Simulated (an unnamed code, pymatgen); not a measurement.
**InPb3C: diffraction from a script**

Aim: the powder lines of InPb3C, from the structure by a short script. A made-up structure: cell and coordinates come from a r2SCAN relaxation of a made-up starting structure.

Library: pymatgen 2026.9.24; kinematic powder X-ray diffraction, neutral independent atoms without anomalous dispersion, Lorentz-polarisation factor of an unpolarised beam without monochromator.

## Run 1: X-rays of λ = 0.6887 Å

File sample.cif:

```cif
data_sample
_cell_length_a 5.08352
_cell_length_b 5.08352
_cell_length_c 5.08352
_cell_angle_alpha 90.0000
_cell_angle_beta 90.0000
_cell_angle_gamma 90.0000
_space_group_name_H-M_alt 'Pm-3m'
_space_group_IT_number 221
loop_
_space_group_symop_operation_xyz
  'x,y,z'
  '-x,-y,-z'
  '-y,x,z'
  'y,-x,-z'
  '-x,-y,z'
  'x,y,-z'
  'y,-x,z'
  '-y,x,-z'
  'x,-y,-z'
  '-x,y,z'
  '-y,-x,-z'
  'y,x,z'
  '-x,y,-z'
  'x,-y,z'
  'y,x,-z'
  '-y,-x,z'
  'z,x,y'
  '-z,-x,-y'
  'z,-y,x'
  '-z,y,-x'
  'z,-x,-y'
  '-z,x,y'
  'z,y,-x'
  '-z,-y,x'
  '-z,x,-y'
  'z,-x,y'
  '-z,-y,-x'
  'z,y,x'
  '-z,-x,y'
  'z,x,-y'
  '-z,y,x'
  'z,-y,-x'
  'y,z,x'
  '-y,-z,-x'
  'x,z,-y'
  '-x,-z,y'
  '-y,z,-x'
  'y,-z,x'
  '-x,z,y'
  'x,-z,-y'
  '-y,-z,x'
  'y,z,-x'
  '-x,-z,-y'
  'x,z,y'
  'y,-z,-x'
  '-y,z,x'
  'x,-z,y'
  '-x,z,-y'
loop_
_atom_site_label
_atom_site_type_symbol
_atom_site_fract_x
_atom_site_fract_y
_atom_site_fract_z
_atom_site_occupancy
  Pb1 Pb 0.000000 0.500000 0.500000 1
  In1 In 0.000000 0.000000 0.000000 1
  C1 C 0.500000 0.500000 0.500000 1
```

File run.py:

```python
from pymatgen.analysis.diffraction.xrd import XRDCalculator
from pymatgen.core import Structure

s = Structure.from_file("sample.cif")
print(s.composition.formula, "|", len(s), "sites | density %.3f g/cm^3" % s.density)
calc = XRDCalculator(wavelength=0.6887)
pat = calc.get_pattern(s, two_theta_range=(1, 40))
from math import pi
print("  2theta        Q        d        I  hkl")
for tt, d, i, hkls in zip(pat.x, pat.d_hkls, pat.y, pat.hkls):
    if i >= 2:
        print(f"{tt:8.3f} {2 * pi / d:8.4f} {d:8.4f} {i:8.2f}  " + " ".join("(" + " ".join(map(str, h["hkl"])) + ")x%d" % h["multiplicity"] for h in hkls))
```

```console
$ python run.py
```

```text
In1 Pb3 C1 | 5 sites | density 9.460 g/cm^3
  2theta        Q        d        I  hkl
   7.768   1.2360   5.0835     4.92  (1 0 0)x6
  10.994   1.7480   3.5946     2.53  (1 1 0)x12
  13.476   2.1408   2.9350   100.00  (1 1 1)x8
  15.572   2.4720   2.5418    55.68  (2 0 0)x6
  17.424   2.7638   2.2734     2.97  (2 1 0)x24
  22.092   3.4959   1.7973    43.91  (2 2 0)x12
  25.966   4.0993   1.5327    52.99  (3 1 1)x24
  27.142   4.2816   1.4675    16.20  (2 2 2)x8
  31.442   4.9440   1.2709     7.81  (4 0 0)x6
  34.347   5.3876   1.1662    22.85  (3 3 1)x24
  35.268   5.5275   1.1367    21.87  (4 2 0)x24
  38.762   6.0551   1.0377    16.15  (4 2 2)x24
```

Time and hardware: 1.1 s on 4 threads of AMD EPYC 9B14 (Zen 4) (shared host), peak memory 0.17 GiB.

12 lines are printed; the strongest is 111 at 13.48° (d = 2.935 Å).

## Run 2: X-rays of λ = 0.6887 Å

Changes to run.py:

```diff
@@ -6 +6 @@
-calc = XRDCalculator(wavelength=0.6887)
+calc = XRDCalculator(wavelength=0.6887, debye_waller_factors={"Pb": 0.27, "In": 0.34, "C": 0.46})
```

```console
$ python run.py
```

```text
In1 Pb3 C1 | 5 sites | density 9.460 g/cm^3
  2theta        Q        d        I  hkl
   7.768   1.2360   5.0835     4.98  (1 0 0)x6
  10.994   1.7480   3.5946     2.56  (1 1 0)x12
  13.476   2.1408   2.9350   100.00  (1 1 1)x8
  15.572   2.4720   2.5418    55.35  (2 0 0)x6
  17.424   2.7638   2.2734     2.96  (2 1 0)x24
  22.092   3.4959   1.7973    42.71  (2 2 0)x12
  25.966   4.0993   1.5327    50.75  (3 1 1)x24
  27.142   4.2816   1.4675    15.42  (2 2 2)x8
  31.442   4.9440   1.2709     7.28  (4 0 0)x6
  34.347   5.3876   1.1662    20.96  (3 3 1)x24
  35.268   5.5275   1.1367    19.93  (4 2 0)x24
  38.762   6.0551   1.0377    14.40  (4 2 2)x24
```

Run time: 1.1 s on 4 threads of AMD EPYC 9B14 (Zen 4) (shared host), peak memory 0.17 GiB.

12 lines are printed; the strongest is 111 at 13.48° (d = 2.935 Å).

## Run 3: X-rays of λ = 0.6887 Å

Changes to run.py:

```diff
@@ -6 +6 @@
-calc = XRDCalculator(wavelength=0.6887, debye_waller_factors={"Pb": 0.27, "In": 0.34, "C": 0.46})
+calc = XRDCalculator(wavelength=0.6887, debye_waller_factors={"Pb": 0.54, "In": 0.68, "C": 0.92})
```

```console
$ python run.py
```

```text
In1 Pb3 C1 | 5 sites | density 9.460 g/cm^3
  2theta        Q        d        I  hkl
   7.768   1.2360   5.0835     5.04  (1 0 0)x6
  10.994   1.7480   3.5946     2.59  (1 1 0)x12
  13.476   2.1408   2.9350   100.00  (1 1 1)x8
  15.572   2.4720   2.5418    55.04  (2 0 0)x6
  17.424   2.7638   2.2734     2.94  (2 1 0)x24
  22.092   3.4959   1.7973    41.55  (2 2 0)x12
  25.966   4.0993   1.5327    48.61  (3 1 1)x24
  27.142   4.2816   1.4675    14.68  (2 2 2)x8
  31.442   4.9440   1.2709     6.78  (4 0 0)x6
  34.347   5.3876   1.1662    19.23  (3 3 1)x24
  35.268   5.5275   1.1367    18.16  (4 2 0)x24
  38.762   6.0551   1.0377    12.84  (4 2 2)x24
```

It took 1.2 s on 4 threads of AMD EPYC 9B14 (Zen 4), with other jobs on the host, peak memory 0.17 GiB.

12 lines are printed; the strongest is 111 at 13.48° (d = 2.935 Å).

## Run 4: X-rays of λ = 0.6887 Å

Changes to run.py:

```diff
@@ -6 +6 @@
-calc = XRDCalculator(wavelength=0.6887, debye_waller_factors={"Pb": 0.54, "In": 0.68, "C": 0.92})
+calc = XRDCalculator(wavelength=0.6887, debye_waller_factors={"Pb": 1.08, "In": 1.36, "C": 1.84})
```

```console
$ python run.py
```

```text
In1 Pb3 C1 | 5 sites | density 9.460 g/cm^3
  2theta        Q        d        I  hkl
   7.768   1.2360   5.0835     5.17  (1 0 0)x6
  10.994   1.7480   3.5946     2.65  (1 1 0)x12
  13.476   2.1408   2.9350   100.00  (1 1 1)x8
  15.572   2.4720   2.5418    54.40  (2 0 0)x6
  17.424   2.7638   2.2734     2.92  (2 1 0)x24
  22.092   3.4959   1.7973    39.32  (2 2 0)x12
  25.966   4.0993   1.5327    44.59  (3 1 1)x24
  27.142   4.2816   1.4675    13.30  (2 2 2)x8
  31.442   4.9440   1.2709     5.88  (4 0 0)x6
  34.347   5.3876   1.1662    16.18  (3 3 1)x24
  35.268   5.5275   1.1367    15.08  (4 2 0)x24
  38.762   6.0551   1.0377    10.21  (4 2 2)x24
```

Run time: 1.2 s on 4 threads of AMD EPYC 9B14 (Zen 4), with other jobs on the host, peak memory 0.17 GiB.

12 lines are printed; the strongest is 111 at 13.48° (d = 2.935 Å).

**Reading.** The cell of run 1 is cubic, Pm-3m. In the true structure no condition holds for general hkl: the lattice is primitive. The space group sets no further condition on zones or rows. Absences alone leave P23, Pm-3, P432, P-43m and Pm-3m; intensities must choose among them.

[Logs are printed without paths, hosts, clocks, repeated set-up lines and the standing remarks that a program may print on its own settings, such as how far it seeks lower states.]

[A formula made up here can match a known compound.]
